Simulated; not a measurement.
# Thickness series of a FeCo/CdF2/FeCo junction, part 7 of 9

How fast does the current through FeCo/CdF2/FeCo fall with each added layer? Both electrodes are FeCo B2(001) sqrt2 x sqrt2; the barrier is CdF2 fluorite(001) (Cd and Cd faces). In the first transport cell, after relaxation, the nearest pair of electrode and barrier is Fe–Cd at 2.91 Å, at a slant, at the lower face and Fe–Cd at 2.91 Å, at a slant, at the upper one. All share a net of side 3.882 Å, which strains the lower electrode by -3.4 % and the barrier by +0.0 %, against typed lattice constants near PBE's. The first steps treat the bulk electrodes alone.

PBE DFT, plane waves, PAW files (the session's first sound run).

So far, conductance g0 of the junction (G₀): step 5 (conductance, atomic planes in the barrier 5, gap between …) 0.0121; step 7 (62 atoms, atomic planes in the barrier 7, gap between the …) 0.00440.

The structure was built from a prototype and need not be the compound's stable phase.

## (11) Conductance with antiparallel moments, atomic planes in the barrier 9, gap between the electrodes 15.29 Å

Level of this step: PBE DFT, plane waves, PAW files; ballistic transmission by layer matching between semi-infinite leads.

The antiparallel state for this cell.

File input.yaml:

```yaml
crystal:
  lattice:
    - [3.882, 0.0, 0.0]
    - [0.0, 3.882, 0.0]
    - [0.0, 0.0, 65.0053801945]
  atoms:
    - { symbol: Fe, position: [0.0, 0.0, 0.1076833945], spin: 2.4 }
    - { symbol: Fe, position: [0.5, 0.5, 0.1076833945], spin: 2.4 }
    - { symbol: Co, position: [0.5, 0.0, 0.1306043236], spin: 1.7 }
    - { symbol: Co, position: [0.0, 0.5, 0.1306043236], spin: 1.7 }
    - { symbol: Fe, position: [0.0, 0.0, 0.1535252528], spin: 2.4 }
    - { symbol: Fe, position: [0.5, 0.5, 0.1535252528], spin: 2.4 }
    - { symbol: Co, position: [0.5, 0.0, 0.1764461819], spin: 1.7 }
    - { symbol: Co, position: [0.0, 0.5, 0.1764461819], spin: 1.7 }
    - { symbol: Fe, position: [0.0, 0.0, 0.1993671111], spin: 2.4 }
    - { symbol: Fe, position: [0.5, 0.5, 0.1993671111], spin: 2.4 }
    - { symbol: Co, position: [0.5, 0.0, 0.2222880402], spin: 1.7 }
    - { symbol: Co, position: [0.0, 0.5, 0.2222880402], spin: 1.7 }
    - { symbol: Fe, position: [0.0, 0.0, 0.2452089694], spin: 2.4 }
    - { symbol: Fe, position: [0.5, 0.5, 0.2452089694], spin: 2.4 }
    - { symbol: Co, position: [0.5, 0.0, 0.2681298985], spin: 1.7 }
    - { symbol: Co, position: [0.0, 0.5, 0.2681298985], spin: 1.7 }
    - { symbol: Fe, position: [0.0, 0.0, 0.2910508277], spin: 2.4 }
    - { symbol: Fe, position: [0.5, 0.5, 0.2910508277], spin: 2.4 }
    - { symbol: Co, position: [0.5, 0.0, 0.3139717568], spin: 1.7 }
    - { symbol: Co, position: [0.0, 0.5, 0.3139717568], spin: 1.7 }
    - { symbol: Fe, position: [0.0, 0.0, 0.336892686], spin: 2.4 }
    - { symbol: Fe, position: [0.5, 0.5, 0.336892686], spin: 2.4 }
    - { symbol: Co, position: [0.5, 0.0, 0.3598136151], spin: 1.7 }
    - { symbol: Co, position: [0.0, 0.5, 0.3598136151], spin: 1.7 }
    - { symbol: Fe, position: [0.0, 0.0, 0.3823694698], spin: 2.4 }
    - { symbol: Fe, position: [0.5, 0.5, 0.3823694698], spin: 2.4 }
    - { symbol: Cd, position: [0.5, 0.0, 0.4157531668] }
    - { symbol: F, position: [0.0, 0.0, 0.4367281448] }
    - { symbol: F, position: [0.5, 0.5, 0.4367281448] }
    - { symbol: Cd, position: [0.0, 0.5, 0.4578934331] }
    - { symbol: F, position: [0.0, 0.0, 0.4789467137] }
    - { symbol: F, position: [0.5, 0.5, 0.4789467137] }
    - { symbol: Cd, position: [0.5, 0.0, 0.4999999969] }
    - { symbol: F, position: [0.5, 0.5, 0.5210532775] }
    - { symbol: F, position: [0.0, 0.0, 0.5210532775] }
    - { symbol: Cd, position: [0.0, 0.5, 0.5421065607] }
    - { symbol: F, position: [0.5, 0.5, 0.5632718461] }
    - { symbol: F, position: [0.0, 0.0, 0.5632718461] }
    - { symbol: Cd, position: [0.5, 0.0, 0.5842468272] }
    - { symbol: Fe, position: [0.0, 0.0, 0.6176305325], spin: -2.4 }
    - { symbol: Fe, position: [0.5, 0.5, 0.6176305325], spin: -2.4 }
    - { symbol: Co, position: [0.5, 0.0, 0.6401863849], spin: -1.7 }
    - { symbol: Co, position: [0.0, 0.5, 0.6401863849], spin: -1.7 }
    - { symbol: Fe, position: [0.0, 0.0, 0.663107314], spin: -2.4 }
    - { symbol: Fe, position: [0.5, 0.5, 0.663107314], spin: -2.4 }
    - { symbol: Co, position: [0.5, 0.0, 0.6860282432], spin: -1.7 }
    - { symbol: Co, position: [0.0, 0.5, 0.6860282432], spin: -1.7 }
    - { symbol: Fe, position: [0.0, 0.0, 0.7089491723], spin: -2.4 }
    - { symbol: Fe, position: [0.5, 0.5, 0.7089491723], spin: -2.4 }
    - { symbol: Co, position: [0.5, 0.0, 0.7318701015], spin: -1.7 }
    - { symbol: Co, position: [0.0, 0.5, 0.7318701015], spin: -1.7 }
    - { symbol: Fe, position: [0.0, 0.0, 0.7547910306], spin: -2.4 }
    - { symbol: Fe, position: [0.5, 0.5, 0.7547910306], spin: -2.4 }
    - { symbol: Co, position: [0.5, 0.0, 0.7777119598], spin: -1.7 }
    - { symbol: Co, position: [0.0, 0.5, 0.7777119598], spin: -1.7 }
    - { symbol: Fe, position: [0.0, 0.0, 0.8006328889], spin: -2.4 }
    - { symbol: Fe, position: [0.5, 0.5, 0.8006328889], spin: -2.4 }
    - { symbol: Co, position: [0.5, 0.0, 0.8235538181], spin: -1.7 }
    - { symbol: Co, position: [0.0, 0.5, 0.8235538181], spin: -1.7 }
    - { symbol: Fe, position: [0.0, 0.0, 0.8464747472], spin: -2.4 }
    - { symbol: Fe, position: [0.5, 0.5, 0.8464747472], spin: -2.4 }
    - { symbol: Co, position: [0.5, 0.0, 0.8693956764], spin: -1.7 }
    - { symbol: Co, position: [0.0, 0.5, 0.8693956764], spin: -1.7 }
    - { symbol: Fe, position: [0.0, 0.0, 0.8923166055], spin: -2.4 }
    - { symbol: Fe, position: [0.5, 0.5, 0.8923166055], spin: -2.4 }
magnetization:
  spin_polarized: true
kpoints:
  mp_grid: { grid: [8, 8, 1] }
scf:
  occupations: { method: fermi_dirac, width: 0.1 }
  max_iter: 150
hamiltonian:
  xc: pbe
output:
  transmission:
    kmesh: [18, 18]
    e_range: [-0.26, 0.27]
    de: 0.0375
    leads: [[10, 14], [51, 55]]
```

Command:

```console
> dft run input.yaml --threads 8 --pin off --max-ram 40960MiB --backend cuda --events-out ev --progress --plain --runs-dir out
```

Numbers of over 12 decimals in the logs are rounded to 6 here.

The program printed:

```text
[...]
Crystal: 65 atoms, lattice volume = 979.626 Å³
Basis set: ecut = 420 eV, 19337 PW (Γ)
Bands: 672, of which v1, the nominal top of the filled ones, is band 506 counted from 1 (505 counted from 0)
Symmetry: 8 space group operations
[...]
k-points: 15 of 64
[...]
Starting moments: Σ|m| = 108 μB on 52 of 65 sites
[...]
filled         : 47.2 meV under the level at which it is neutral
    channels       : 1.929012e0 up, 1.515432e0 down
[...]
slowest decay  : 0.0799 /Å at (0.3333, 0.2222)
[...]
filled         : 47.2 meV under the level at which it is neutral
    channels       : 1.515432e0 up, 1.929012e0 down
[...]
slowest decay  : 0.0799 /Å at (0.3333, 0.2222)
  junction   : crystal 0 to crystal 1, 15.89 to 49.11 Å
    transmission   : 2.021458e-4 up, 2.021455e-4 down
[...]
resistance     : 9.1549e0 Ω µm² beyond half of each lead's own
[key lines of the parts left out:]
SCF converged after 18 iterations
```

Elapsed: 2.2 min, on 1 × NVIDIA GB200 with 8 threads of Arm Neoverse V2, shared host; peak memory 3.2 GiB.

Each spin. The transmission, zone mean by energy, zero at the Fermi level:

| energy (eV) | transmission, up | transmission, down |
| --- | --- | --- |
| -0.260 | 2.0e-5 | 2.0e-5 |
| -0.223 | 2.5e-5 | 2.5e-5 |
| -0.185 | 3.0e-5 | 3.0e-5 |
| -0.147 | 3.5e-5 | 3.5e-5 |
| -0.110 | 4.2e-5 | 4.2e-5 |
| -0.072 | 5.2e-5 | 5.2e-5 |
| -0.035 | 9.7e-5 | 9.7e-5 |
| 0.003 | 2.0e-4 | 2.0e-4 |
| 0.040 | 3.1e-4 | 3.1e-4 |
| 0.077 | 4.2e-4 | 4.2e-4 |
| 0.115 | 5.8e-4 | 5.8e-4 |
| 0.152 | 0.00115 | 0.00115 |
| 0.190 | 0.00157 | 0.00157 |
| 0.228 | 0.00217 | 0.00217 |
| 0.265 | 0.00332 | 0.00332 |

G = 1.1e11 S/m² (1/G = 9.16 Ω µm²), 0.080 times the parallel value. The largest error estimate is 84 %, from the mesh across the current. In the worse lead the potential repeats within 8 meV, which the program lets pass, though it still puts 20 % of error on the junction's conductance through them.

## (12) The series together

Times are for 1 × NVIDIA GB200 with 8 threads of Arm Neoverse V2, shared host. The series side by side:

| no. | gap between the electrodes (Å) | junction conductance (S/m²) | time | memory (GiB) |
| --- | --- | --- | --- | --- |
| 1 | 9.82 | 1.74e12 | 2.1 min | 3.0 |
| 2 | 12.56 | 3.04e11 | 2.1 min | 3.0 |
| 3 | 15.29 | 1.09e11 | 2.2 min | 3.2 |

## (13) Decay with thickness

This step: Fit of the logarithm of the conductance against the barrier's thickness, from PBE DFT, plane waves, PAW files.

No new run: the logarithm is fitted against the thickness.

This step gave:

- decay constant of the conductance: 0.28 Å⁻¹
- r.m.s. misfit of ln G: 0.12

From the end points alone, β = ln(6.21e+12 / 1.37e+12) / 5.47 Å = 1.51 / 5.47 Å = 0.28 Å⁻¹. One end point carries an error estimate of 391 %; a factor of 4.9 on it would move β by 0.29 Å⁻¹.

## (14) Magnetoresistance

This step: Tunnel magnetoresistance from the conductances of both alignments, PBE DFT, plane waves, PAW files.

No new run: the two alignments are divided.

Tmr, by row:

| gap (Å) | G parallel (S/m²) | G antiparallel (S/m²) | TMR (%) |
| --- | --- | --- | --- |
| 9.819 | 6.21e12 | 1.74e12 | 256.5 |
| 12.56 | 2.26e12 | 3.04e11 | 643 |
| 15.29 | 1.37e12 | 1.09e11 | 1156 |

(Continued in part 8 of 9.)

[Logs are printed without paths, hosts, clocks, repeated set-up lines and the standing remarks that a program may print on its own settings, such as how far it seeks lower states.]

[Hosts, paths, dates, database ids (printed as entryN), source tags and the programs' standing remarks are cut or masked in the printed files.]
